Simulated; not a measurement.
# The valence band of BaHoFe2O5 as photoemission sees it, part 5 of 6

What would valence photoemission of BaHoFe2O5 look like, and what sets its shape?

DFT, PBE, plane-wave PAW, default files, scalar-relativistic (the session's first sound run).

So far, absolute magnetization (μB): step 2 (self-consistent run, DOS and bands, PBE) 12.1; step 3 (with spin–orbit coupling, PBE spin-orbit) 11.9; step 4 (antiparallel moments, PBE+U) 12.3.

In doubt: a part-filled 4f shell, where there is one, can sit in one of many states, so energies may not be the lowest and differences between runs may mislead; derivatives with an open 4f shell can jump between states, which bears on forces and vibrations.

### Step 5. With a Hubbard U

Level of this step: DFT, PBE+U, plane-wave PAW, default files, scalar-relativistic.

Semilocal functionals spread d and f electrons too much; a Hubbard U localises them.

Input file input.yaml:

```yaml
crystal:
  lattice:
    - [3.925658, 0.0, 0.0]
    - [0.0, 3.925658, 0.0]
    - [0.0, 0.0, 7.56186]
  atoms:
    - { symbol: Ho, position: [0.0, 0.0, 0.5], spin: 4.0 }
    - { symbol: Ba, position: [0.0, 0.0, 0.0] }
    - { symbol: Fe, position: [0.5, 0.5, 0.73579], spin: 3.0 }
    - { symbol: Fe, position: [0.5, 0.5, 0.26421], spin: 3.0 }
    - { symbol: O, position: [0.0, 0.5, 0.6857] }
    - { symbol: O, position: [0.0, 0.5, 0.3143] }
    - { symbol: O, position: [0.5, 0.0, 0.6857] }
    - { symbol: O, position: [0.5, 0.0, 0.3143] }
    - { symbol: O, position: [0.5, 0.5, 0.0] }
magnetization:
  spin_polarized: true
kpoints:
  mp_grid: { grid: [6, 6, 4] }
  band_path:
    path:
      - [[0.0, 0.0, 0.0], [0.0, 0.5, 0.0], [0.5, 0.5, 0.0], [0.0, 0.0, 0.0], [0.0, 0.0, 0.5], [0.0, 0.5, 0.5], [0.5, 0.5, 0.5], [0.0, 0.0, 0.5]]
      - [[0.0, 0.5, 0.0], [0.0, 0.5, 0.5]]
      - [[0.5, 0.5, 0.0], [0.5, 0.5, 0.5]]
    npoints: 10
scf:
  occupations: { method: fermi_dirac, width: 0.02 }
  n_extra_bands: 22
hamiltonian:
  xc: pbe
  pseudopotentials: { kind: paw }
  hubbard: [{ species: Fe, l: d, u_eff: 5.3 }, { species: Ho, l: f, u_eff: 6 }]
output:
  forces: true
  stress: true
  dos:
    projected: true
    de: 0.05
    e_range: [-30, 12]
    nscf_kmesh: { grid: [10, 10, 6] }
  fatbands: true
```

Run with:

```
> dft run input.yaml --threads 4 --pin off --max-ram 8192MiB --backend cpu --events-out ev --progress --plain --runs-dir out
```

Numbers of over 12 decimals in the logs are rounded to 6 here.

Log:

```text
[...]
Crystal: 9 atoms, lattice volume = 116.534 Å³
Basis set: ecut = 420 eV, 2305 PW (Γ), exchange–correlation on 54×54×108 points (8 copies of the dense FFT grid, shifted against one another)
Bands: 69, of which v1, the nominal top of the filled ones, is band 47 counted from 1 (46 counted from 0)
Symmetry: 16 space group operations
[...]
k-points: 30 of 144
[...]
Starting moments: Σ|m| = 10 μB on 3 of 9 sites
[...]
SCF iter   1: F=—  HF=-29069.977536 eV  |F-HF|=—  |Δ(HF+E_count)|=         —  Δρ=3.10e-1 (↑1.01e-1 ↓3.10e-1)  dr2=1.93e2  dr2_m=1.80e1  M=7.526 μB ∫|m|=8.655 μB  β_m=0.30  ethr=3.10e-3  ⟨swp⟩=7.0  Hψ=19588  notcnv=0  defer=300
[...]
SCF iter  11: F=—  HF=-29065.271145 eV  |F-HF|=—  |Δ(HF+E_count)|=    2.05e0  Δρ=6.37e-2 (↑6.37e-2 ↓6.35e-2)  dr2=2.05e1  dr2_m=8.06e-2  M=13.000 μB ∫|m|=13.131 μB  β_m=0.30  ethr=3.10e-3  ⟨swp⟩=2.4  Hψ=6132  notcnv=0  defer=679
[...]
spin-set hold released at iteration 11 (site moments contracting): the magnetisation degrees of freedom join the quasi-Newton model from the next iteration; the mixer history was flushed
SCF iter  12: F=—  HF=-29069.503189 eV  |F-HF|=—  |Δ(HF+E_count)|=    4.23e0  Δρ=3.59e-1 (↑6.03e-2 ↓3.59e-1)  dr2=1.36e2  dr2_m=4.02e1  M=9.001 μB ∫|m|=9.877 μB  β_m=0.12  ethr=3.10e-3  ⟨swp⟩=4.2  Hψ=8542  notcnv=0  defer=684  recentre
[...]
SCF iter  60: F=-29067.379765 eV  HF=-29067.379765 eV  |F-HF|=1.21e-8  |Δ(HF+E_count)|=   2.89e-7  Δρ=2.97e-6 (↑2.31e-7 ↓2.97e-6)  dr2=1.33e-8  dr2_m=2.30e-9  M=12.889 μB ∫|m|=12.957 μB  ethr=9.85e-12  ⟨swp⟩=2.5  Hψ=14440  notcnv=0
SCF 1 converged in 60 iterations: F = -29067.379765 eV  dr2 = 1.33e-8
[...]
Symmetry: 8 space group operations
k-points: 48 of 144
[...]
SCF iter   1: F=—  HF=-29068.825196 eV  |F-HF|=—  |Δ(HF+E_count)|=         —  Δρ=2.84e-2 (↑2.49e-4 ↓2.84e-2)  dr2=9.37e-1  dr2_m=2.14e-1  M=12.902 μB ∫|m|=12.978 μB  ethr=1.08e-6  ⟨swp⟩=2.1  Hψ=53871  notcnv=0
[...]
SCF iter   2: F=—  HF=-29069.107205 eV  |F-HF|=—  |Δ(HF+E_count)|=         —  Δρ=1.11e-2 (↑1.11e-2 ↓7.04e-3)  dr2=2.39e-1  dr2_m=1.22e-2  M=12.894 μB ∫|m|=12.959 μB  ethr=1.08e-6  ⟨swp⟩=2.0  Hψ=38908  notcnv=0
[...]
spin=Collinear: Resta preconditioning applied to the charge; magnetization (m = ρ↑ − ρ↓) channel mixes plain (no charge-response kernel on spin).
SCF iter   3: F=—  HF=-29068.910698 eV  |F-HF|=—  |Δ(HF+E_count)|=   1.97e-1  Δρ=2.12e-3 (↑1.59e-3 ↓2.12e-3)  dr2=1.89e-2  dr2_m=3.45e-4  M=12.880 μB ∫|m|=12.938 μB  ethr=1.08e-6  ⟨swp⟩=2.2  Hψ=27939  notcnv=0
[...]
SCF iter  10: F=-29068.905569 eV  HF=-29068.905569 eV  |F-HF|=7.28e-12  |Δ(HF+E_count)|=  2.47e-10  Δρ=4.61e-8 (↑3.41e-8 ↓4.61e-8)  dr2=9.05e-12  dr2_m=4.57e-13  M=12.875 μB ∫|m|=12.930 μB  ethr=1.00e-12  ⟨swp⟩=1.4  Hψ=13726  notcnv=0
SCF 2 converged in 10 iterations: F = -29068.905569 eV  dr2 = 9.05e-12
[...]
k-points: 39 of 144
SCF iter   1: F=—  HF=-29068.825174 eV  |F-HF|=—  |Δ(HF+E_count)|=         —  Δρ=2.84e-2 (↑2.50e-4 ↓2.84e-2)  dr2=9.37e-1  dr2_m=2.14e-1  M=12.902 μB ∫|m|=12.978 μB  ethr=1.08e-6  ⟨swp⟩=2.1  Hψ=43915  notcnv=0
[...]
SCF iter  10: F=-29068.905575 eV  HF=-29068.905575 eV  |F-HF|=1.16e-10  |Δ(HF+E_count)|=  3.46e-10  Δρ=1.92e-7 (↑1.54e-7 ↓1.92e-7)  dr2=1.14e-10  dr2_m=2.27e-12  M=12.875 μB ∫|m|=12.930 μB  ethr=1.00e-12  ⟨swp⟩=1.7  Hψ=13441  notcnv=0
SCF 3 converged in 10 iterations: F = -29068.905575 eV  dr2 = 1.14e-10
[...]
SCF iter   1: F=—  HF=-29068.905569 eV  |F-HF|=—  |Δ(HF+E_count)|=         —  Δρ=1.01e-7 (↑1.01e-7 ↓7.29e-8)  dr2=1.77e-11  dr2_m=1.52e-12  M=12.875 μB ∫|m|=12.930 μB  β_m=0.30  ethr=5.00e-8  ⟨swp⟩=7.3  Hψ=60636  notcnv=0  defer=20
eigensolver tolerance schedule: the retry pair's looser diagonalisation over-reported the residual by 2633413.10 of it (diagonalisation noise at an unbounded share of the residual, at the tolerance the schedule requests for it); recorded, not acted on — ethr = c·dr2/N_el stays at c = 1.0e-1
[...]
SCF iter   2: F=-29068.905569 eV  HF=-29068.905569 eV  |F-HF|=7.28e-12  |Δ(HF+E_count)|=   2.46e-7  Δρ=5.09e-8 (↑4.80e-8 ↓5.09e-8)  dr2=7.37e-12  dr2_m=3.28e-13  M=12.875 μB ∫|m|=12.930 μB  ethr=1.00e-12  ⟨swp⟩=10.2  Hψ=26133  notcnv=0
SCF 4 converged in 2 iterations: F = -29068.905569 eV  dr2 = 7.37e-12
Symmetry: 4 space group operations
k-points: 56 of 144
[...]
SCF iter   6: F=-29068.981916 eV  HF=-29068.981916 eV  |F-HF|=3.43e-8  |Δ(HF+E_count)|=  2.55e-11  Δρ=2.48e-6 (↑2.48e-6 ↓1.41e-6)  dr2=2.05e-8  dr2_m=6.96e-10  M=12.875 μB ∫|m|=12.931 μB  ethr=2.21e-11  ⟨swp⟩=2.6  Hψ=27692  notcnv=0
SCF 5 converged in 6 iterations: F = -29068.981916 eV  dr2 = 2.05e-8
[...]
SCF iter   2: F=-29068.981916 eV  HF=-29068.981916 eV  |F-HF|=7.52e-9  |Δ(HF+E_count)|=   9.48e-9  Δρ=1.22e-6 (↑1.22e-6 ↓7.56e-7)  dr2=8.38e-9  dr2_m=3.50e-10  M=12.875 μB ∫|m|=12.931 μB  ethr=2.20e-11  ⟨swp⟩=10.4  Hψ=36150  notcnv=0
SCF 6 converged in 2 iterations: F = -29068.981916 eV  dr2 = 8.38e-9
Symmetry: 2 space group operations
k-points: 56 of 144 (time reversal used)
[...]
SCF iter   3: F=-29068.981916 eV  HF=-29068.981916 eV  |F-HF|=7.13e-10  |Δ(HF+E_count)|=   1.35e-5  Δρ=4.86e-7 (↑4.86e-7 ↓4.06e-7)  dr2=8.35e-10  dr2_m=2.27e-11  M=12.875 μB ∫|m|=12.931 μB  ethr=1.08e-10  ⟨swp⟩=2.0  Hψ=17242  notcnv=0
[...]
k-points: 76 of 144
[...]
SCF iter   6: F=-29068.998130 eV  HF=-29068.998130 eV  |F-HF|=1.80e-8  |Δ(HF+E_count)|=  2.18e-11  Δρ=2.33e-6 (↑2.33e-6 ↓1.67e-6)  dr2=1.01e-8  dr2_m=3.46e-10  M=12.875 μB ∫|m|=12.930 μB  ethr=1.10e-11  ⟨swp⟩=2.3  Hψ=38138  notcnv=0
SCF 7 converged in 6 iterations: F = -29068.998130 eV  dr2 = 1.01e-8
[...]
SCF iter   2: F=-29068.998130 eV  HF=-29068.998130 eV  |F-HF|=1.24e-9  |Δ(HF+E_count)|=   5.61e-9  Δρ=9.58e-7 (↑9.58e-7 ↓7.03e-7)  dr2=1.55e-9  dr2_m=2.10e-10  M=12.875 μB ∫|m|=12.930 μB  ethr=1.08e-11  ⟨swp⟩=10.1  Hψ=46979  notcnv=0
SCF 8 converged in 2 iterations: F = -29068.998130 eV  dr2 = 1.55e-9
Symmetry: 1 space group operations
k-points: 76 of 144 (time reversal used)
[...]
SCF iter   4: F=—  HF=-29068.950612 eV  |F-HF|=—  |Δ(HF+E_count)|=   6.84e-3  Δρ=7.21e-5 (↑7.15e-5 ↓7.21e-5)  dr2=3.99e-6  dr2_m=3.03e-6  M=12.875 μB ∫|m|=12.927 μB  ethr=4.46e-8  ⟨swp⟩=1.9  Hψ=25981  notcnv=0
[...]
SCF converged after 2 iterations
[...]
Magnetization: 12.8750 μB (52.9375 up, 40.0625 down)
Absolute magnetization: 12.9220 μB (∫|ρ↑−ρ↓|, with the PAW one-centre terms)
[...]
Per-site moments (μB) at R_I (Å): [(3.955155, 0.995534), (-0.00275085, 1.145042), (3.612346, 0.824142), (3.612346, 0.824142), (0.139364, 0.824605), (0.139364, 0.824605), (0.139364, 0.824605), (0.139364, 0.824605), (0.222824, 0.824142)]
Free energy (F): -29068.998130 eV
[...]
Internal energy: -29068.997588 eV  (E = F + TS)
E sigma→0 (E₀):  -29068.997859 eV
Entropy (-TS):   -0.000542 eV (-0.060 meV/atom)
Fermi energy:    12.745677 eV
[...]
--- Forces (eV/Å), atoms counted from 1 ---
  atom   1  Ho     0.00000000     0.00000000     0.00000000
  atom   2  Ba     0.00000000     0.00000000     0.00000000
  atom   3  Fe     0.00000733     0.00000366    -0.45958370
  atom   4  Fe    -0.00000733    -0.00000366     0.45958370
  atom   5  O     -0.00000471    -0.00000249    -0.00036679
  atom   6  O      0.00000471     0.00000249     0.00036679
  atom   7  O     -0.00000092     0.00000020    -0.00036720
  atom   8  O      0.00000092    -0.00000020     0.00036720
  atom   9  O      0.00000000     0.00000000     0.00000000
  max |Σ_I F_I| component: 0.00e0 eV/Å
--- Stress (GPa, compression-positive) ---
        6.642495      -0.040459      -0.000013
       -0.040467       6.642490      -0.000018
        0.000022      -0.000033       5.708946
  P = ⅓ Tr σ = 6.3313 GPa (63.313 kbar)
--- Band table (eV; the first three rows and the last of 152) ---
  k-point 0 ↑: bands = [... 43 lower, 8.9192, 9.3778, 10.2864, 10.2923, 10.3184, 10.3192, 10.9474, 10.9617, ... 18 higher]
  k-point 1 ↑: bands = [... 43 lower, 9.4142, 9.5328, 10.0341, 10.0360, 10.5511, 10.5551, 10.8443, 10.9237, ... 18 higher]
  k-point 2 ↑: bands = [... 43 lower, 9.4556, 9.9070, 9.9076, 9.9811, 10.6754, 10.6800, 10.7388, 10.8670, ... 18 higher]
  k-point 75 ↓: bands = [... 43 lower, 15.0388, 15.1423, 15.5193, 15.5792, 15.7394, 15.8468, 16.0491, 16.0501, ... 18 higher]
Occupation matrices written to <dir>
```

The job ended after 19 min (4 threads of Arm Neoverse V1, shared host; peak memory 3.6 GiB; 75 min of CPU time).

Numbers from this step:

```yaml
free_energy: -29068.9981 eV
energy_at_zero_smearing: -29068.9979 eV
smearing_term_ts: 5.42e-4 eV
fermi_energy: 12.75 eV
magnetization: 12.88 μB
absolute_magnetization: 12.92 μB
symmetry_operations: 2
pressure: 6.331 GPa
share_of_occupied_states_in_no_projected_shell: 0.0088 of the occupied states in the window
dos_at_the_fermi_level: 0.69 states/eV/cell
```

Electronic bands along the path, in eV, zero at the Fermi level; # counts the bands kept:

```
    point  up #30  up #31  up #32  up #33  down #19  down #20  down #21  down #22
        Γ   -1.92   -1.91   -1.91   -1.18     -2.04     -0.62      1.17      1.55
  halfway   -2.54   -2.13   -1.85   -1.04     -2.41     -0.76      1.10      2.04
        X   -2.32   -2.30   -2.07   -1.16     -2.53     -0.88      1.14      2.12
  halfway   -2.33   -1.44   -0.81   -0.68     -2.28     -1.27      0.90      2.15
        M   -1.96   -1.61    0.12    0.24     -1.83     -1.69      0.81      2.16
  halfway   -2.44   -1.18   -1.16   -0.94     -2.03     -1.03      0.95      2.10
        Γ   -1.92   -1.91   -1.91   -1.18     -2.04     -0.62      1.17      1.55
  halfway   -2.03   -1.95   -1.95   -1.47     -2.08     -0.47      1.03      1.57
        Z   -2.13   -2.00   -2.00   -1.85     -2.13     -0.28      0.88      1.59
  halfway   -2.31   -2.26   -1.80   -1.57     -2.12     -0.27      0.57      2.04
        R   -2.40   -2.23   -2.06   -1.63     -2.04     -0.24      0.38      2.12
  halfway   -2.13   -2.07   -0.89   -0.63     -2.11     -0.37     -0.35      2.11
        A   -2.30   -1.61    0.12    0.24     -1.69     -1.01     -0.44      2.13
  halfway   -2.27   -1.82   -1.29   -0.88     -2.07     -0.32      0.02      2.00
        Z   -2.13   -2.00   -2.00   -1.85     -2.13     -0.28      0.88      1.59
jump to X   -2.32   -2.30   -2.07   -1.16     -2.53     -0.88      1.14      2.12
  halfway   -2.36   -2.26   -2.06   -1.37     -2.23     -0.64      0.84      2.14
        R   -2.40   -2.23   -2.06   -1.63     -2.04     -0.24      0.38      2.12
jump to M   -1.96   -1.61    0.12    0.24     -1.83     -1.69      0.81      2.16
  halfway   -2.31   -1.61    0.12    0.24     -1.69     -1.55      0.29      2.15
        A   -2.30   -1.61    0.12    0.24     -1.69     -1.01     -0.44      2.13
```

Of the projections kept (Ho s, Ho d, Ho f, Ba s, Ba p, Fe s, Fe d, O s, O p, not projected), the largest for each band there; the rest of the weight can lie on other orbitals:

```
point    up #30    up #31    up #32    up #33   down #19   down #20   down #21   down #22
    Γ  O p 0.93  O p 0.93  O p 0.93  O p 0.80   O p 0.93  Fe d 0.76  Fe d 0.57  Fe d 0.89
    X  O p 0.89  O p 0.66  O p 0.92  O p 0.77   O p 0.88  Fe d 0.69  Fe d 0.59  Ho f 0.84
    M  O p 0.68  O p 0.99  O p 0.81  O p 0.81  Fe d 0.78   O p 0.93  Fe d 0.62  Ho f 0.99
    Γ  O p 0.93  O p 0.93  O p 0.93  O p 0.80   O p 0.93  Fe d 0.76  Fe d 0.57  Fe d 0.89
    Z  O p 0.87  O p 0.90  O p 0.90  O p 0.61   O p 0.93  Fe d 0.81  Fe d 0.59  Fe d 0.90
    R  O p 0.88  O p 0.66  O p 0.95  O p 0.77   O p 0.95  Fe d 0.78  Fe d 0.47  Ho f 0.96
```

This run's widths, added to any smearing of the DOS itself: Gaussian 0.15 eV, Lorentzian 0.05 eV plus 0.03 an eV of depth. The intensity by binding energy, zero at the Fermi level; values in % of the maximum within 13 eV:

```
binding energy (eV)  21.2 eV  100 eV  400 eV  1486.7 eV  8047.8 eV
                 -1    0.465   0.382   0.153      0.158      0.131
                  0     3.82    3.19   0.706      0.501      0.248
                  1     15.6    13.2    2.67       1.76      0.769
                  2     47.0    21.8    3.48       2.43      0.997
                  3     87.7    42.0    6.72       4.82       2.48
                  4     64.2    34.6    8.15       6.91       3.09
                  5     58.5    58.9    43.2       43.1       10.3
                  6     18.9    21.9    9.97       9.14       3.06
                  7     24.6    90.9    76.1       74.2       14.7
                  8     23.6    97.6    96.1       95.9       18.8
                  9     1.78    4.93    3.71       3.75       1.49
                 10    0.621    1.58    1.15       1.46       1.71
                 11    0.349    1.04   0.772       1.80       4.56
                 12        -    4.06    3.84       19.5       66.5
                 13        -    1.56    1.25       5.62       18.6
                 14        -   0.608   0.398       1.12       3.06
                 15        -   0.662   0.373      0.818       1.79
                 16        -    1.19   0.603       1.18       2.02
                 17        -    5.47    2.60       4.69       6.07
                 18        -    24.4    11.4       20.4       24.8
                 19        -    4.79    2.29       4.37       6.68
                 20        -    1.11   0.571       1.42       3.73
                 21        -   0.672   0.416       1.68       6.58
                 22        -    1.29    1.06       6.65       30.5
                 23        -    2.16    1.85       12.2       56.7
                 24        -    2.27    2.02       13.7       63.9
                 25        -   0.478   0.398       2.35       11.0
                 26        -   0.421   0.369       1.90       9.82
                 27        -    1.57    1.53       7.73       43.4
                 28        -   0.357   0.325       1.59       8.63
```

Maxima picked by a test of local sharpness, so broad peaks and shoulders can be missing; peaks within 0.45 eV of a curve's cut are left out. Valence peaks, by row, the first 40 of 41 rows:

```
photon energy (eV)  binding energy (eV)  height (% of the maximum within 13 eV)  main shell  its share (%)
              21.2                 7.55                                   33.55       Fe 3d           55.3
              21.2                    5                                   58.94        O 2p          84.25
              21.2                 4.35                                   66.21        O 2p          89.05
              21.2                 4.15                                   68.43        O 2p          88.87
              21.2                 3.65                                   65.02        O 2p          91.99
              21.2                  2.6                                    95.2        O 2p          95.77
              21.2                 2.35                                     100        O 2p          96.69
               100                17.95                                   24.66        O 2s          88.61
               100                12.35                                   6.029       Ba 5p          59.81
               100                    8                                     100       Ho 4f          64.75
               100                 7.55                                   82.82       Fe 3d          72.88
               100                 7.05                                   95.76       Ho 4f          49.82
               100                 5.15                                   68.46       Ho 4f          56.01
               100                  4.4                                   37.94        O 2p          60.56
               100                 4.15                                    37.9        O 2p          62.54
               100                 3.65                                   33.51        O 2p          69.56
               100                 2.65                                   44.01        O 2p          80.48
               100                  2.4                                   43.67        O 2p          85.96
               100                 1.15                                   14.26       Fe 3d          51.13
               100                  0.7                                    14.5       Fe 3d          74.53
               400                17.95                                   11.52        O 2s          91.11
               400                12.35                                   5.598       Ba 5p          85.16
               400                    8                                     100       Ho 4f           92.3
               400                    7                                   79.32       Ho 4f          87.46
               400                  5.2                                   60.57       Ho 4f          92.51
              1487                27.05                                   7.857       Ba 5s          93.38
              1487                23.75                                    17.6       Ho 5p           96.8
              1487                 22.6                                   17.49       Ho 5p          96.15
              1487                17.95                                   20.59        O 2s          90.23
              1487                12.35                                   29.13       Ba 5p          96.36
              1487                    8                                     100       Ho 4f          95.59
              1487                    7                                   77.51       Ho 4f          92.71
              1487                  5.2                                   61.37       Ho 4f          94.56
              8048                27.05                                   44.18       Ba 5s          95.56
              8048                23.75                                    82.4       Ho 5p          98.43
              8048                 22.6                                   81.24       Ho 5p          98.55
              8048                   18                                   24.98        O 2s           81.9
              8048                12.35                                     100       Ba 5p          98.93
              8048                    8                                   19.52       Ho 4f          91.56
              8048                    7                                   15.34       Ho 4f          87.58
```

Spectra as before, but with a recipe of its own (widths, and in some runs the light), which changes peak heights and what is resolved: Gaussian 0.15 eV, Lorentzian 0.05 eV plus 0.03 times the binding energy, unpolarised light, analyser at 60°, Fermi edge at 77 K; some photon energies differ too.

Side by side:

```
                               quantity  this run  base run  difference
DOS at the Fermi level (states/eV/cell)      0.69     7.457       -6.77
```

(Part 5 of 6 ends here.)

[Logs are printed without paths, hosts, clocks, repeated set-up lines and the standing remarks that a program may print on its own settings, such as how far it seeks lower states.]

[Hosts, paths, dates, database ids (printed as entryN), source tags and the programs' standing remarks are cut or masked in the printed files.]

[Maps of the electrostatic potential energy from the program leave out the sawtooth potential of an applied field or a dipole correction, so their vacuum need not be flat; work functions include it.]

[Peak lists hold at most the 14 tallest peaks of each spectrum; further lines can be left out.]
